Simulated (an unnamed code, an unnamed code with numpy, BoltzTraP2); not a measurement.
# Strain and the band edges of LiScSe2 (invented, CuAu-ordered zincblende type), part 2 of 2

Aim: how do the band edges of LiScSe2 (invented, CuAu-ordered zincblende type) move and split under small strains? The cell was relaxed beforehand at this level; its volume lies 16.9 % under that of the starting entry.

unnamed code; DFT PBE, scalar-relativistic, plane waves, PAW.

So far. Step 5 (Strained cell: uniform, -0.5 %): The pressure is 0.50 GPa.

## Step 8: Strained cell: along z, +0.5 % (continued)

From the run's Fermi level; bands 1 to 23 are filled. Levels at the listed points:

```tsv
k1	k2	k3	band 21 (eV)	band 22 (eV)	band 23 (eV)	band 24 (eV)	band 25 (eV)	band 26 (eV)
-0.386	0.5	0	-1.995	-1.946	-1.778	1.175	1.333	2.137
0.5	-0.386	0	-1.995	-1.946	-1.778	1.175	1.333	2.137
0	0	0.5	-2.34	-1.202	-1.202	1.623	1.891	2.673
0	0	0.5	-2.34	-1.202	-1.202	1.623	1.891	2.673
```

## Step 9: Strained cell: along z, -0.5 %

The opposite sign, so that central differences cancel the even orders.

The cell differs from the one that the last finished run ended in (c 6.059 → 5.998 Å).

input.yaml

```yaml
crystal:
  lattice:
    - [4.2094025583, 0.0, 0.0]
    - [0.0, 4.2094025583, 0.0]
    - [0.0, 0.0, 5.9983631358]
  atoms:
    - { symbol: Li, position: [0.0, 0.0, 0.0] }
    - { symbol: Sc, position: [0.5, 0.5, 0.5] }
    - { symbol: Se, position: [0.0, 0.5, 0.2519319851] }
    - { symbol: Se, position: [0.5, 0.0, 0.7480680149] }
kpoints:
  mp_grid: { grid: [6, 6, 4] }
hamiltonian:
  xc: pbe
scf:
  occupations: { method: gaussian, width: 0.01 }
  n_extra_bands: 8
output:
  forces: true
  stress: true
  eigenvalues: true
  eigenstates:
    kpoints:
      - [-0.386041981, 0.5, 0.0]
      - [0.5, -0.386041981, 0.0]
      - [0.0, 0.0, 0.5]
      - [0.0, 0.0, 0.5]
  write_potential: true
  volumetric_format: npy
relax:
  adjacent_minimum: "off"
  f_tol: 0.002
  max_steps: 30
```

Started as:

```console
dft run input.yaml --threads 2 --pin off --max-ram 5120MiB --backend cpu --events-out ev --progress --plain --runs-dir out
```

Numbers of over 12 decimals in the logs are rounded to 6 here.

What it wrote:

```text
[...]
Crystal: 4 atoms, lattice volume = 106.285 Å³
Basis set: ecut = 420 eV, 2065 PW (Γ), exchange–correlation on 60×60×90 points (8 copies of the dense FFT grid, shifted against one another)
Bands: 31, of which v1, the nominal top of the filled ones, is band 23 counted from 1 (22 counted from 0)
Symmetry: 8 space group operations
[...]
k-point 29: bands = [... 19 lower, 2.4595, 2.9559, 3.1186, 3.1186, 6.5186, 6.5186, 7.2518, 7.2551, ... 4 higher]
--- Relaxed structure (4 steps of the walk, 4 accepted, 0 SCFs on fresh bases) ---
  F+E_penalty+E_count = -13284.37330502 eV   max|allowed force component| = 1.328e-4 eV/Å
  atoms:
    - { symbol: Li, position: [0, 0.0, 0] }
    - { symbol: Sc, position: [0.5, 0.5, 0.5] }
    - { symbol: Se, position: [0, 0.5, 0.251224] }
    - { symbol: Se, position: [0.5, 0.0, 0.748776] }
[key lines of the parts left out:]
SCF converged after 2 iterations
Free energy (F): -13284.373305 eV
Fermi energy:    5.164033 eV
P = ⅓ Tr σ = 0.1504 GPa (1.504 kbar)
```

Run time: 15 s. Hardware: 2 threads of Arm Neoverse V2, shared host; peak memory 0.4 GiB; 30 s of CPU time.

From the run's Fermi level; bands 1 to 23 are filled. Levels at the listed points:

```tsv
k1	k2	k3	band 21 (eV)	band 22 (eV)	band 23 (eV)	band 24 (eV)	band 25 (eV)	band 26 (eV)
-0.386	0.5	0	-1.983	-1.94	-1.761	1.181	1.341	2.149
0.5	-0.386	0	-1.983	-1.94	-1.761	1.181	1.341	2.149
0	0	0.5	-2.351	-1.208	-1.208	1.639	1.905	2.731
0	0	0.5	-2.351	-1.208	-1.208	1.639	1.905	2.731
```

## Step 10: Deformation potentials

Levels of different cells share no zero. Differences between bands need none; single edges are taken against the potential at the nuclei and a deep semicore band.

This step: DFT PBE, scalar-relativistic, plane waves, PAW (unnamed code with numpy post-processing).

This step gave:

| Property | Result |
| --- | --- |
| modulus for uniform scaling (Voigt) | 32.4 GPa |
| conduction volume potential | 1.893 eV, from the deepest semicore band |
| valence volume potential | 1.84 eV, from the deepest semicore band |
| longitudinal constants | 52.9, 52.9, 36.6 GPa, along x, y and z of the run's Cartesian frame, ions relaxed |
| effective acoustic potentials | 1.93, 3.41 eV, electrons and holes, as the scattering model takes them: the volume part, with a shear part where a uniaxial potential or b and d were obtained; below cubic symmetry the r.m.s. over the strain directions that were run, each counted once |
| bulk modulus | 31.7 GPa |
| volume deformation potential of the gap | 0.053 eV, dE_gap/dlnV |
| pressure coefficient of the gap | 8.1 meV/GPa |

Central differences at +-0.005; hydro per unit volume strain; mean over a degenerate set; potential at the nuclei: smooth potential under a Gaussian of 0.2 Å, mean over atoms; neither reference gives absolute potentials. Deformation, by row:

```tsv
strain	band	point	kx (Å⁻¹)	ky (Å⁻¹)	kz (Å⁻¹)	dE/d(strain), from the electrostatic potential at the nuclei (eV)	the same from the deepest semicore band (eV)	lowest branch less the mean (eV)	highest branch less the mean (eV)
hydro	conduction	(0.39,-0.5,0)	-0.576	-0.746	0	1.335	1.893	-	-
hydro	conduction	Z	0	0	-0.521	0.929	1.488	-	-
hydro	valence	Z	0	0	-0.521	1.282	1.84	0	0
xx	conduction	(0.39,-0.5,0)	-0.576	-0.746	0	1.635	2.494	-	-
xx	conduction	(0.39,-0.5,0)	-0.746	-0.576	0	0.46	1.318	-	-
xx	conduction	Z	0	0	-0.521	0.937	1.796	-	-
xx	valence	Z	0	0	-0.521	0.402	1.261	-3.554	3.554
zz	conduction	(0.39,-0.5,0)	-0.576	-0.746	0	1.912	1.868	-	-
zz	conduction	Z	0	0	-0.521	0.92	0.876	-	-
zz	valence	Z	0	0	-0.521	3.047	3.003	0	0
```

One per cent more volume, by uniform scaling, moves the gap of 2.38 eV by +1 meV.

## Step 11: Summary of results

```
modulus for uniform scaling (Voigt)     : 32.4 GPa
conduction volume potential             : 1.893 eV, from the deepest semicore band
valence volume potential                : 1.84 eV, from the deepest semicore band
longitudinal constants                  : 52.9, 52.9, 36.6 GPa, along x, y and z of the run's Cartesian frame, ions relaxed
effective acoustic potentials           : 1.93, 3.41 eV, electrons and holes, as the scattering model takes them: the volume part, with a shear part where a uniaxial potential or b and d were obtained; below cubic symmetry the r.m.s. over the strain directions that were run, each counted once
bulk modulus                            : 31.7 GPa
volume deformation potential of the gap : 0.053 eV, dE_gap/dlnV
pressure coefficient of the gap         : 8.1 meV/GPa
```

**Reading.** The gap changes by 0.05 eV per unit of uniform volume strain, and by 8 meV per GPa of hydrostatic pressure. The gap hardly moves with uniform scaling of the cell. Pressure strains the axes unevenly, so the pressure coefficient follows from the strain along each axis and is not the volume potential over the bulk modulus. Differences between bands need no reference. Shifts of a single edge depend on the reference, and neither one used here is absolute. Spin–orbit coupling is left out, which can shift and split bands of the heavier elements. The structure was built on a prototype and is not known to exist; its stability against other structures was not tested. Below cubic symmetry pressure strains the axes unequally, so the pressure coefficient is built from the potentials along the axes and differs from −a/B.

[Launcher and loader lines and one remark on files are left out of these logs.]

[Logs are printed without paths, hosts, clocks, repeated set-up lines and the standing remarks that a program may print on its own settings, such as how far it seeks lower states.]

[Hosts, paths, dates, database ids (printed as entryN), source tags and the programs' standing remarks are cut or masked in the printed files.]
